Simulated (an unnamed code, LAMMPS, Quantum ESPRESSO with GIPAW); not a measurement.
# Si4Al6O17: which units give the 17O lines?

The model is an aluminosilicate glass of 27 atoms, Si4Al6O17, relaxed by DFT. Its 17O parameters were calculated by GIPAW (PBE, shifts against liquid water), field gradients by PAW.

Simulated spectrum: 17O fast MAS, 9.4 T (54.3 MHz), central transition to second order, lines broadened by 4 ppm; rigid lattice, with dipolar and J couplings and satellite transitions left out.

δ (ppm), intensity and a bar:
```
       90       0.00 
       81       0.00 
       71       0.00 
       62       0.02 #
       53       0.10 ###
       43       0.34 ##########
       34       0.56 #################
       25       0.65 ####################
       15       0.86 ##########################
        9       1.00 ##############################
        6       0.92 ############################
       -3       0.93 ############################
       -4       0.93 ############################
      -13       0.59 ##################
      -22       0.51 ###############
      -32       0.33 ##########
      -41       0.28 ########
      -50       0.26 ########
      -60       0.19 ######
      -69       0.16 #####
      -78       0.12 ####
      -88       0.11 ###
      -97       0.07 ##
     -107       0.04 #
     -116       0.03 #
     -125       0.02 #
     -135       0.01 
     -144       0.01 
     -153       0.01 
     -163       0.01 
     -172       0.00 
     -181       0.00 
     -191       0.00 
     -200       0.00 
     -210       0.00 
     -219       0.00 
     -228       0.00 
     -237       0.00
```

Well-separated maxima, weaker and overlapping ones left out (ppm: height): 9: 1.00, -3: 0.93.

| line | δ_iso (ppm) | span on the shift scale (ppm) | \|C_Q\| (MHz) | η_Q |
| --- | --- | --- | --- | --- |
| 1 | 69.8 | 61.2 | 5.59 | 0.46 |
| 2 | 58.7 | 60.0 | 5.47 | 0.42 |
| 3 | 58.7 | 58.3 | 7.23 | 0.23 |
| 4 | 56.2 | 56.7 | 3.08 | 0.47 |
| 5 | 52.2 | 27.9 | 4.83 | 0.86 |
| 6 | 51.5 | 49.9 | 4.32 | 0.54 |
| 7 | 49.8 | 37.1 | 3.68 | 0.08 |
| 8 | 48.9 | 45.2 | 3.52 | 0.49 |
| 9 | 47.6 | 66.8 | 6.50 | 0.03 |
| 10 | 46.1 | 54.5 | 4.74 | 0.13 |
| 11 | 45.9 | 64.9 | 4.21 | 0.98 |
| 12 | 38.5 | 51.8 | 4.77 | 0.49 |
| 13 | 37.2 | 43.2 | 3.80 | 0.65 |
| 14 | 34.9 | 64.9 | 5.98 | 0.30 |
| 15 | 33.7 | 47.4 | 5.50 | 0.29 |
| 16 | 32.4 | 65.3 | 5.16 | 0.26 |
| 17 | 17.4 | 59.8 | 2.69 | 0.26 |

Q: Sort the O atoms by their surroundings.

In the model: O on 3 (AlSiSi): line 1; bridging Si-O-Si: lines 2, 3, 9; O on 3 (AlAlAl): lines 4, 8, 13; O on 3 (AlAlSi): lines 5, 11; bridging Al-O-Si: lines 6, 10, 12, 14, 15, 16; bridging Al-O-Al: lines 7, 17. Some classes lie closer than the error of the calculation, or overlap, so these parameters alone don't settle every line.

```csv
atom,surroundings,mean bond (Å),bridge angle (°),δ_iso (ppm)
O14,O on 3 (AlSiSi),1.797,-,69.8
O12,bridging Si-O-Si,1.632,136,58.7
O20,bridging Si-O-Si,1.641,155,58.7
O16,O on 3 (AlAlAl),1.808,-,56.2
O26,O on 3 (AlAlSi),1.820,-,52.2
O21,bridging Al-O-Si,1.700,115,51.5
O25,bridging Al-O-Al,1.709,137,49.8
O19,O on 3 (AlAlAl),1.824,-,48.9
O24,bridging Si-O-Si,1.624,160,47.6
O27,bridging Al-O-Si,1.651,172,46.1
O23,O on 3 (AlAlSi),1.800,-,45.9
O15,bridging Al-O-Si,1.666,136,38.5
O13,O on 3 (AlAlAl),1.850,-,37.2
O11,bridging Al-O-Si,1.703,166,34.9
O18,bridging Al-O-Si,1.668,144,33.7
O22,bridging Al-O-Si,1.639,170,32.4
O17,bridging Al-O-Al,1.684,154,17.4
```

Al-O-Si bridges have a mean P_Q of 5.2 MHz and Si-O-Si bridges 6.5 MHz, the drop that parts them in ¹⁷O MQMAS. The shares of structural units belong to this one small cell, cooled at 50 K/ps, and are not those of a real glass. In tests on four oxide crystals this set-up gave field gradients 4 to 9 % above those of a second PAW code at oxygen, and 6 % below at Al in corundum. The k mesh (2×2×2, shifted) is coarse and was not converged for this cell. The reference line of 17O has a scatter of 5.0 ppm.

Wall times in the study that this comes from, which may hold more runs than are used here (PBE, Al6Si4O17, 27 atoms, k-mesh 2×2×2), on shared hosts:

| program | run | cutoff | hardware | wall time |
| --- | --- | --- | --- | --- |
| unnamed code | SCF and fields at the nuclei | 420 eV | 4 threads of Arm Neoverse V1 | 7.3 s |

Each time is that of one step. Some steps read the files of earlier runs, which need not all be listed here.

[Logs are printed without paths, hosts, clocks, repeated set-up lines and the standing remarks that a program may print on its own settings, such as how far it seeks lower states.]

[Hosts, paths, dates, database ids (printed as entryN), source tags and the programs' standing remarks are cut or masked in the printed files.]

[Where a shifted k mesh is named, it is that of the shielding runs; field gradients and relaxations by the unnamed code can have run on the unshifted mesh.]

[This study's Quantum ESPRESSO runs used a patched development version (8.0dev).]
